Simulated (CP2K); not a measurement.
**NEXAFS of tetramethylammonium from linear-response TDDFT**

Wanted: line positions and strengths at the N K edge of tetramethylammonium.

Method: linear-response TDDFT with core-valence separation, all-electron GAPW, in CP2K 2026.2.

### 1. The structure

Bond lengths: C1–N2 1.522 Å, N2–C3 1.522 Å, N2–C4 1.522 Å, N2–C5 1.522 Å, C1–H6 1.094 Å, C1–H7 1.094 Å, C1–H8 1.094 Å, C3–H9 1.094 Å, C3–H10 1.094 Å, C3–H11 1.094 Å, C4–H12 1.094 Å, C4–H13 1.094 Å, C4–H14 1.094 Å, C5–H15 1.094 Å. Angles: C1–N2–C3 109.5°, C1–N2–C4 109.5°, C1–N2–C5 109.5°, C3–N2–C4 109.5°, C3–N2–C5 109.5°, C4–N2–C5 109.5°, N2–C1–H6 108.5°, N2–C1–H7 108.5°, N2–C1–H8 108.5°, H6–C1–H7 110.5°, H6–C1–H8 110.5°, H7–C1–H8 110.5°, N2–C3–H9 108.5°, N2–C3–H10 108.5°.

### 2. Geometry

The start structure is a rough guess, built from the bonding pattern.

Input file run.inp:

```
&GLOBAL
  PROJECT mol
  RUN_TYPE GEO_OPT
  PRINT_LEVEL LOW
  PREFERRED_DIAG_LIBRARY SCALAPACK
&END GLOBAL
&MOTION
  &GEO_OPT
    OPTIMIZER BFGS
    MAX_ITER 60
    MAX_FORCE 6.0E-4
    MAX_DR 6.0E-3
    RMS_DR 3.0E-3
  &END GEO_OPT
&END MOTION
&FORCE_EVAL
  &DFT
    BASIS_SET_FILE_NAME BASIS_MOLOPT_UZH
    POTENTIAL_FILE_NAME POTENTIAL_UZH
    CHARGE 1
    &MGRID
      CUTOFF 320
      REL_CUTOFF 40
    &END MGRID
    &POISSON
      PERIODIC NONE
      PSOLVER WAVELET
    &END POISSON
    &SCF
      EPS_SCF 1.0E-6
      MAX_SCF 60
    &END SCF
    &XC
      &XC_FUNCTIONAL PBE
      &END XC_FUNCTIONAL
    &END XC
  &END DFT
  &SUBSYS
    &CELL
      ABC 12 12 12
      PERIODIC NONE
    &END CELL
    &TOPOLOGY
      &CENTER_COORDINATES
      &END CENTER_COORDINATES
    &END TOPOLOGY
    &COORD
      C    -0.260600   -0.645000   -1.353700
      N    -0.000000    0.000000   -0.000000
      C     0.067700    1.511700   -0.162900
      C    -1.127700   -0.357100    0.957600
      C     1.320700   -0.509700    0.558900
      H    -1.212200   -0.267700   -1.739700
      H    -0.306100   -1.729600   -1.217700
      H     0.558400   -0.378100   -2.028100
      H     0.255300    1.957800    0.818200
      H    -0.888300    1.860000   -0.564900
      H     0.882400    1.749600   -0.853300
      H    -2.067700    0.016300    0.540600
      H    -1.161500   -1.445500    1.062600
      H    -0.924100    0.114200    1.923800
      H     1.254000   -1.596100    0.669200
      H     2.118500   -0.244600   -0.141100
      H     1.491400   -0.036400    1.530400
    &END COORD
    &KIND C
      BASIS_SET TZV2P-MOLOPT-PBE-GTH-q4
      POTENTIAL GTH-PBE-q4
    &END KIND
    &KIND N
      BASIS_SET TZV2P-MOLOPT-PBE-GTH-q5
      POTENTIAL GTH-PBE-q5
    &END KIND
    &KIND H
      BASIS_SET TZV2P-MOLOPT-PBE-GTH-q1
      POTENTIAL GTH-PBE-q1
    &END KIND
  &END SUBSYS
&END FORCE_EVAL
```

Run with:

```
> OMP_NUM_THREADS=2 cp2k.psmp -i run.inp -o run.out
```

Numbers of over 12 decimals in the logs are rounded to 6 here.

Log:

```text
 [... set-up and first SCF ...]
    13 DIIS/Diag.  0.12E-05    1.5     0.00000065       -39.6061230993 -2.64E-12
  *** SCF run converged in    13 steps ***
  Electronic density on regular grids:        -32.0000000000        0.0000000000
  Core density on regular grids:               32.9999999976       -0.0000000024
  Total charge density on r-space grids:        0.9999999977
  Total charge density g-space grids:           0.9999999977
  Overlap energy of the core charge distribution:               3.46438e-06
[...]
Total charge density on r-space grids:        0.9999999977
  Total charge density g-space grids:           0.9999999977
  Overlap energy of the core charge distribution:               3.38942e-06
  Self energy of the core charge distribution:                -95.050015
  Core Hamiltonian energy:                                     29.848551
  Hartree energy:                                              39.184771
  Exchange-correlation energy:                                -13.589843
  Total energy:                                               -39.606533
 ENERGY| Total FORCE_EVAL ( QS ) energy [hartree]            -39.606533
```

Wall time 95 s (2 threads of Arm Neoverse V2, shared host); peak memory 1 GiB.

The optimisation converged. Bond lengths (Å): C1–N2 1.507, N2–C3 1.509, N2–C4 1.508, N2–C5 1.509, C–H 1.095.

### 3. N K edge, PBEh(45%), aug-cc-pVDZ

One atom of each bonding pattern is excited: N2 (bonded to 4 C).

Input file run.inp:

```
&GLOBAL
  PROJECT mol
  RUN_TYPE ENERGY
  PRINT_LEVEL LOW
  PREFERRED_DIAG_LIBRARY SCALAPACK
&END GLOBAL
&FORCE_EVAL
  &DFT
    BASIS_SET_FILE_NAME EMSL_BASIS_SETS
    POTENTIAL_FILE_NAME POTENTIAL
    AUTO_BASIS RI_XAS MEDIUM
    CHARGE 1
    &MGRID
      CUTOFF 300
      REL_CUTOFF 50
      NGRIDS 5
    &END MGRID
    &QS
      METHOD GAPW
    &END QS
    &POISSON
      PERIODIC NONE
      PSOLVER WAVELET
    &END POISSON
    &SCF
      SCF_GUESS ATOMIC
      EPS_SCF 1.0E-07
      MAX_SCF 60
    &END SCF
    &XC
      &XC_FUNCTIONAL
        &HYB_GGA_XC_PBEH
          _BETA 0.45
        &END HYB_GGA_XC_PBEH
      &END XC_FUNCTIONAL
      &HF
        FRACTION 0.45
        &MEMORY
          MAX_MEMORY 6000
        &END MEMORY
      &END HF
    &END XC
    &XAS_TDP
      &DONOR_STATES
        DEFINE_EXCITED BY_INDEX
        ATOM_LIST 2
        STATE_TYPES 1s
        N_SEARCH 5
        LOCALIZE
      &END DONOR_STATES
      TAMM_DANCOFF T
      N_EXCITED 30
      GRID N 150 200
      &KERNEL
        RI_REGION 3
        &XC_FUNCTIONAL
          &HYB_GGA_XC_PBEH
            _BETA 0.45
          &END HYB_GGA_XC_PBEH
        &END XC_FUNCTIONAL
        &EXACT_EXCHANGE
          FRACTION 0.45
        &END EXACT_EXCHANGE
      &END KERNEL
    &END XAS_TDP
    &LOCALIZE
    &END LOCALIZE
  &END DFT
  &SUBSYS
    &CELL
      ABC 13 13 13
      PERIODIC NONE
    &END CELL
    &TOPOLOGY
      &CENTER_COORDINATES
      &END CENTER_COORDINATES
    &END TOPOLOGY
    &COORD
      C    -0.259993   -0.639581   -1.342211
      N    -0.002764   -0.002699   -0.000991
      C     0.067412    1.496443   -0.162314
      C    -1.117595   -0.354611    0.950782
      C     1.308201   -0.504272    0.552680
      H    -1.210726   -0.265214   -1.734945
      H    -0.305632   -1.725835   -1.214417
      H     0.557702   -0.374990   -2.020683
      H     0.255875    1.949348    0.816750
      H    -0.885813    1.855057   -0.563940
      H     0.882077    1.741673   -0.851452
      H    -2.062052    0.017251    0.540441
      H    -1.157122   -1.442933    1.061660
      H    -0.917397    0.115839    1.918967
      H     1.251358   -1.591551    0.667383
      H     2.111576   -0.240825   -0.142960
      H     1.484892   -0.033102    1.525249
    &END COORD
    &KIND C
      BASIS_SET aug-cc-pVDZ
      POTENTIAL ALL
    &END KIND
    &KIND N
      BASIS_SET aug-cc-pVDZ
      POTENTIAL ALL
    &END KIND
    &KIND H
      BASIS_SET aug-cc-pVDZ
      POTENTIAL ALL
    &END KIND
  &END SUBSYS
&END FORCE_EVAL
```

Log:

```text
[banner, memory and clock lines left out]
 [... set-up lines ...]
 [... banner ...]
 TOTAL NUMBERS AND MAXIMUM NUMBERS
  Total number of            - Atomic kinds:                                   3
                             - Atoms:                                         17
                             - Shell sets:                                   100
                             - Shells:                                       105
                             - Primitive Cartesian functions:                169
                             - Cartesian basis functions:                    233
                             - Spherical basis functions:                    223
  Maximum angular momentum of the orbital basis functions:                     2
 SCF PARAMETERS         Density guess:                                    ATOMIC
                        max_scf:                                              60
                        max_scf_history:                                       0
                        max_diis:                                              4
                        eps_scf:                                        1.00E-07
                        eps_scf_history:                                0.00E+00
                        eps_diis:                                       1.00E-01
                        eps_eigval:                                     1.00E-05
                        level_shift [a.u.]:                             0.000000
                        Mixing method:                           DIRECT_P_MIXING
                        No outer SCF
 Extrapolation method: initial_guess
 Number of electrons:                                                         42
 Number of occupied orbitals:                                                 21
 Number of molecular orbitals:                                                21
 Number of orbital functions:                                                223
 Number of independent orbital functions:                                    223
 SCF WAVEFUNCTION OPTIMIZATION
  Step     Update method      Time    Convergence         Total energy    Change
     1 P_Mix/Diag. 0.40E+00   21.4     4.90833037      -212.1792290269 -2.12E+02
     2 P_Mix/Diag. 0.40E+00    4.0     2.96026385      -212.6765802535 -4.97E-01
     3 P_Mix/Diag. 0.40E+00    4.0     1.93522846      -213.1003208214 -4.24E-01
     4 P_Mix/Diag. 0.40E+00    4.0     1.25778195      -213.4083553392 -3.08E-01
     5 P_Mix/Diag. 0.40E+00    4.0     0.80586890      -213.6134984068 -2.05E-01
     6 P_Mix/Diag. 0.40E+00    4.0     0.50825013      -213.7441320338 -1.31E-01
     7 P_Mix/Diag. 0.40E+00    4.0     0.31547915      -213.8253149503 -8.12E-02
     8 P_Mix/Diag. 0.40E+00    4.0     0.19265718      -213.8750688384 -4.98E-02
     9 P_Mix/Diag. 0.40E+00    4.0     0.11563355      -213.9053118516 -3.02E-02
    10 P_Mix/Diag. 0.40E+00    4.0     0.06807759      -213.9236045773 -1.83E-02
    11 DIIS/Diag.  0.38E-03    3.9     0.03269545      -213.9346357759 -1.10E-02
    12 DIIS/Diag.  0.12E-04    4.0     0.00047796      -213.9512685393 -1.66E-02
    13 DIIS/Diag.  0.51E-05    4.0     0.00014179      -213.9512685396 -3.23E-10
    14 DIIS/Diag.  0.84E-06    4.0     0.00004131      -213.9512685397 -8.82E-11
    15 DIIS/Diag.  0.26E-06    4.0     0.00000141      -213.9512685397 -2.59E-12
    16 DIIS/Diag.  0.64E-07    4.0     0.00000051      -213.9512685397 -1.71E-13
    17 DIIS/Diag.  0.50E-07    4.0     0.00000007      -213.9512685397  8.53E-14
  *** SCF run converged in    17 steps ***
  Electronic density on regular grids:        -32.5767911152        9.4232088848
  Core density on regular grids:               43.0000000000       -0.0000000000
  Hard and soft densities (Lebedev):         -233.6540603248     -224.2308511982
  Total Rho_soft + Rho1_hard - Rho1_soft      -42.0000002418
  Total charge density (r-space):               0.9999997582
  Total Rho_soft + Rho0_soft (g-space):         0.9999996809
  Overlap energy of the core charge distribution:               9.30828e-06
  Self energy of the core charge distribution:               -181.176251
  Core Hamiltonian energy:                                    -30.957341
  Hartree energy:                                              70.876652
  Exchange-correlation energy:                                 -8.236070
  Hartree-Fock Exchange energy:                               -14.102905
  GAPW| Exc from hard and soft atomic rho1:                   -10.256475
  GAPW| local Eh = 1 center integrals:                        -40.098889
  Total energy:                                              -213.951269
  !===========================================================================!
  !                              XAS TDP                                      !
  !    Starting TDDFPT driven X-rays absorption spectroscopy calculations     !
  !===========================================================================!
  # Create and initialize the XAS_TDP environment
 LOCALIZE| The spread relative to a set of orbitals is computed
 LOCALIZE| Orbitals to be localized: Those with index between          1 and        5
 LOCALIZE| Spread defined by the Berry phase operator
 LOCALIZE| Optimal unitary transformation generated by Jacobi algorithm
  XAS_TDP| Reference calculation: Restricted Closed-Shell Kohn-Sham
  XAS_TDP| Tamm-Dancoff Approximation (TDA): On
  XAS_TDP| Transition Dipole Representation: VELOCITY
  XAS_TDP| EPS_PGF_XAS: 1.0E-05 (= EPS_PGF_ORB)
  XAS_TDP| EPS_FILTER: 1.0E-10
  XAS_TDP| Radial Grid(s) Info: Kind,  na,  nr
                                   N, 150, 200
  XAS_TDP| RI Region's Radius:  3.00 Ang
  XAS_TDP| XC Kernel Functional(s) used for the kernel:
 [... set-up lines ...]
  XAS_TDP| Exact Exchange Kernel: Yes
  EXACT_EXCHANGE| Scale: 0.450
  EXACT_EXCHANGE| Potential : Coulomb
  EXACT_EXCHANGE| EPS_SCREENING: 1.0E-08
  XAS_TDP| Overlap matrix occupation:  1.00
  # Localizing core orbitals for better identification
    Spread Functional     sum_in -w_i ln(|z_in|^2)    sum_in w_i(1-|z_in|^2)
                          sum_in w_i(1-|z_in|^2)/n
    Initial Spread (Berry) :                 4.2373547285        4.1573890798
                                             0.8314778160
    Localization by iterative Jacobi rotation
    Localization  for spin   1 converged in      3 iterations
    Spread Functional     sum_in -w_i ln(|z_in|^2)    sum_in w_i(1-|z_in|^2)
                          sum_in w_i(1-|z_in|^2)/n
    Total Spread (Berry) :                   0.4645716885        0.4640947766
                                             0.0928189553
  # Diagonalize localized MOs wrt the KS matrix in the subspace of each excited
    atom for better donor state identification.
  # Assign the relevant subset of the    5  lowest energy MOs to excited atoms
                    Associated    Associated        Distance to   MO spread (Ang^2)
  Spin  MO index    atom index     atom kind    MO center (Ang)   -w_i ln(|z_ij|^2)
     1         1             2             N          1.337E-07           1.984E-02
  # Integrating the xc kernel on the atomic grids ...
      Excited atom, natoms in RI_REGION:
                 2                   17
  # Computing the RI 3-center Coulomb integrals ...
  # Computing the RI 3-center Exchange integrals for batch    1(/   1) of 1 atoms of kind: N
  # Start of calculations for donor state of type 1s for atom   2 of kind N
    The following localized MO(s) have been associated with the donor state(s)
    based on the overlap with the components of a minimal STO basis:
                                             Spin   MO index     overlap(sum)
                                                1          1          1.00376
    The next best overlap for spin 1 is 0.00000 for MO with index    1
    Mulliken population analysis retricted to the associated MO(s) yields:
                                                  Spin  MO index     charge
                                                     1         1      1.005
    Calculations done:
    First singlet XAS excitation energy (eV):                402.278487
  !===========================================================================!
  !     End of TDDFPT driven X-rays absorption spectroscopy calculations      !
  !===========================================================================!
 ENERGY| Total FORCE_EVAL ( QS ) energy [hartree]           -213.951269
```

Wall time 92 s (2 threads); peak memory 2.5 GiB; 2.8 min of CPU time.

223 basis functions. The leading line of an atom is its first one with 35 % of the strongest within 2.5 eV of its lowest line over the strength cut. The first lines with a strength over 0.0015, states within 0.01 eV together:

```csv
atom,energy (eV),states,"strength, one atom"
N2 (bonded to 4 C),402.51,1,0.0517
,402.54,1,0.0515
,402.56,1,0.0514
,404.40,3,0.0040
,405.07,3,0.0074
,406.88,3,0.0100
,408.05,3,0.0123
```

On this uncorrected scale the thresholds (GW2X ionisation energy less its shift, from the run below) lie at N2 409.0 eV; lines above them are discretised continuum.

Broadened with Gaussians of full width 0.5 eV, alike atoms added (oscillator strength per eV; rows of zeros left out):

```csv
E (eV),sum
402.00,0.012
402.25,0.117
402.50,0.284
402.75,0.176
403.00,0.028
403.25,0.001
404.00,0.001
404.25,0.006
404.50,0.007
404.75,0.006
405.00,0.013
405.25,0.010
405.50,0.002
406.50,0.004
406.75,0.015
407.00,0.016
407.25,0.005
407.50,0.001
407.75,0.009
408.00,0.022
```

### 4. GW2X correction, N K edge

Changed: GW2X switched on. The orbitals of the earlier run with this functional and basis are copied in, so most of the SCF is skipped.

Edit run.inp of step 3 so:

```diff
@@ -25,3 +25,3 @@
     &SCF
-      SCF_GUESS ATOMIC
+      SCF_GUESS RESTART
       EPS_SCF 1.0E-07
@@ -64,2 +64,4 @@
       &END KERNEL
+      &GW2X
+      &END GW2X
     &END XAS_TDP
```

Log:

```text
 [... SCF ...]
 Total energy:                                              -213.951269
 [...]
  # Start of calculations for donor state of type 1s for atom   2 of kind N
    The following localized MO(s) have been associated with the donor state(s)
    based on the overlap with the components of a minimal STO basis:
                                             Spin   MO index     overlap(sum)
                                                1          1          1.00376
    The next best overlap for spin 1 is 0.00000 for MO with index    1
    Mulliken population analysis retricted to the associated MO(s) yields:
                                                  Spin  MO index     charge
                                                     1         1      1.005
    - GW2X correction for donor MO with spin  1 and MO index    1:
                             iteration                convergence (eV)
                                     1                       15.533791
                                     2                        2.987977
                                     3                        0.046695
                                     4                        0.000010
      Final GW2X shift for this donor MO (eV):   4.188194
    Calculations done:
    First singlet XAS excitation energy (eV):                406.466682
    Ionization potentials for XPS (GW2X):                    413.203373
  !===========================================================================!
  !     End of TDDFPT driven X-rays absorption spectroscopy calculations      !
  !===========================================================================!
 ENERGY| Total FORCE_EVAL ( QS ) energy [hartree]           -212.695607
```

Elapsed: 32 s, on 2 threads; peak memory 2.7 GiB.

The closing ENERGY line (-212.696 Ha) differs from the SCF total energy (-213.951 Ha); it is printed after the GW2X step and isn't used here.

Against PBEh(45%) in aug-cc-pVDZ, the leading line moves by +4.19 eV, to 406.70 eV.

| atom | GW2X shift (eV) | core ionisation energy (eV) | leading line (eV) | term value (eV) |
| --- | --- | --- | --- | --- |
| N2 | 4.19 | 413.20 | 406.70 | 6.50 |

### 5. Another functional, N K edge

Changed: functional from PBEh(45%) to PBE0.

Edit run.inp of step 3 so:

```diff
@@ -32,3 +32,2 @@
         &HYB_GGA_XC_PBEH
-          _BETA 0.45
         &END HYB_GGA_XC_PBEH
@@ -36,3 +35,3 @@
       &HF
-        FRACTION 0.45
+        FRACTION 0.25
         &MEMORY
@@ -57,3 +56,2 @@
           &HYB_GGA_XC_PBEH
-            _BETA 0.45
           &END HYB_GGA_XC_PBEH
@@ -61,3 +59,3 @@
         &EXACT_EXCHANGE
-          FRACTION 0.45
+          FRACTION 0.25
         &END EXACT_EXCHANGE
```

Log:

```text
 [... SCF ...]
 Total energy:                                              -213.912885
 [...]
  # Start of calculations for donor state of type 1s for atom   2 of kind N
    The following localized MO(s) have been associated with the donor state(s)
    based on the overlap with the components of a minimal STO basis:
                                             Spin   MO index     overlap(sum)
                                                1          1          1.00480
    The next best overlap for spin 1 is 0.00000 for MO with index    1
    Mulliken population analysis retricted to the associated MO(s) yields:
                                                  Spin  MO index     charge
                                                     1         1      1.006
    Calculations done:
    First singlet XAS excitation energy (eV):                394.692415
  !===========================================================================!
  !     End of TDDFPT driven X-rays absorption spectroscopy calculations      !
  !===========================================================================!
 ENERGY| Total FORCE_EVAL ( QS ) energy [hartree]           -213.912885
```

It took 88 s on 2 threads; peak memory 2.6 GiB; 2.7 min of CPU time.

Against PBEh(45%) in aug-cc-pVDZ, the leading line moves by -6.84 eV, to 395.67 eV; the strength of N2's goes from 0.0517 to 0.0291.

(Continued in part 2 of 3.)

[Banner, clock and machine lines of the logs are left out without a mark of their own.]

[Logs are printed without paths, hosts, clocks, repeated set-up lines and the standing remarks that a program may print on its own settings, such as how far it seeks lower states.]

[Hosts, paths, dates, database ids (printed as entryN), source tags and the programs' standing remarks are cut or masked in the printed files.]
